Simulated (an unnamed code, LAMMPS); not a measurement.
# What went wrong? free surface of ionic liquid MMIM+ acetate at 300 K (92 atoms)

Program: the unnamed code. The cell: 28 C, 8 N, 48 H and 8 O.

File input.yaml:

```yaml
crystal:
  lattice:
    - [8.89919, 0.0, 0.0]
    - [0.0, 8.89919, 0.0]
    - [0.0, 0.0, 23.65416]
  atoms:
    - { symbol: C, position: [0.45405, 0.80404, 0.63718] }
    - { symbol: "N", position: [0.54412, 0.927, 0.66149] }
    - { symbol: C, position: [0.48564, 0.04779, 0.68575] }
    - { symbol: C, position: [0.60219, 0.12896, 0.70967] }
    - { symbol: "N", position: [0.72796, 0.04379, 0.70411] }
    - { symbol: C, position: [0.87281, 0.08839, 0.72253] }
    - { symbol: C, position: [0.69186, 0.91586, 0.67475] }
    - { symbol: H, position: [0.36753, 0.83461, 0.60866] }
    - { symbol: H, position: [0.52762, 0.7369, 0.61454] }
    - { symbol: H, position: [0.41123, 0.73806, 0.67165] }
    - { symbol: H, position: [0.37497, 0.07614, 0.6738] }
    - { symbol: H, position: [0.60984, 0.23208, 0.73367] }
    - { symbol: H, position: [0.88208, 0.20438, 0.73722] }
    - { symbol: H, position: [0.91191, 0.00389, 0.75283] }
    - { symbol: H, position: [0.94795, 0.06881, 0.68454] }
    - { symbol: H, position: [0.76836, 0.82744, 0.66472] }
    - { symbol: C, position: [0.05844, 0.43571, 0.3631] }
    - { symbol: "N", position: [0.92411, 0.50873, 0.38384] }
    [... 68 atom lines left out ...]
    - { symbol: C, position: [0.45653, 0.47086, 0.72382] }
    - { symbol: O, position: [0.37188, 0.37247, 0.70176] }
    - { symbol: O, position: [0.58423, 0.51449, 0.7079] }
    - { symbol: H, position: [0.42194, 0.41668, 0.80722] }
    - { symbol: H, position: [0.5048, 0.5961, 0.79671] }
    - { symbol: H, position: [0.30788, 0.57364, 0.78863] }
kpoints:
  mp_grid: { grid: [1, 1, 1] }
hamiltonian:
  xc: pbe
  dispersion: d3bj
scf:
  occupations: { method: tetrahedron }
  eigensolver: { kind: { support_functions: { accuracy: low } } }
  mixing: { beta: 0.2 }
  max_iter: 60
output:
  forces: true
```

Run with:

```console
dft run input.yaml --threads 4 --pin off --max-ram 8192MiB --backend cpu --events-out ev --progress --plain --runs-dir out
```

Output:

```text
Error: scf.eigensolver.kind.support_functions with scf.occupations.method: tetrahedron|tetrahedron_uncorrected — tetrahedra are not implemented on support functions; set another scf.occupations.method, or use scf.eigensolver.kind: auto
```

It took 0.04 s on 4 threads of Arm Neoverse N1, shared host; peak memory 0.033 GiB.

What is at fault here, and what would mend it?

Tetrahedra on support functions: support_functions.accuracy = "low", scf.mixing.beta = 0.2, scf.occupations.method = "tetrahedron" and scf.occupations.width removed.

The fix is to go back to the occupations of the reference.

The program refused it before any cycle.

[Logs are printed without paths, hosts, clocks, repeated set-up lines and the standing remarks that a program may print on its own settings, such as how far it seeks lower states.]

[Hosts, paths, dates, database ids (printed as entryN), source tags and the programs' standing remarks are cut or masked in the printed files.]
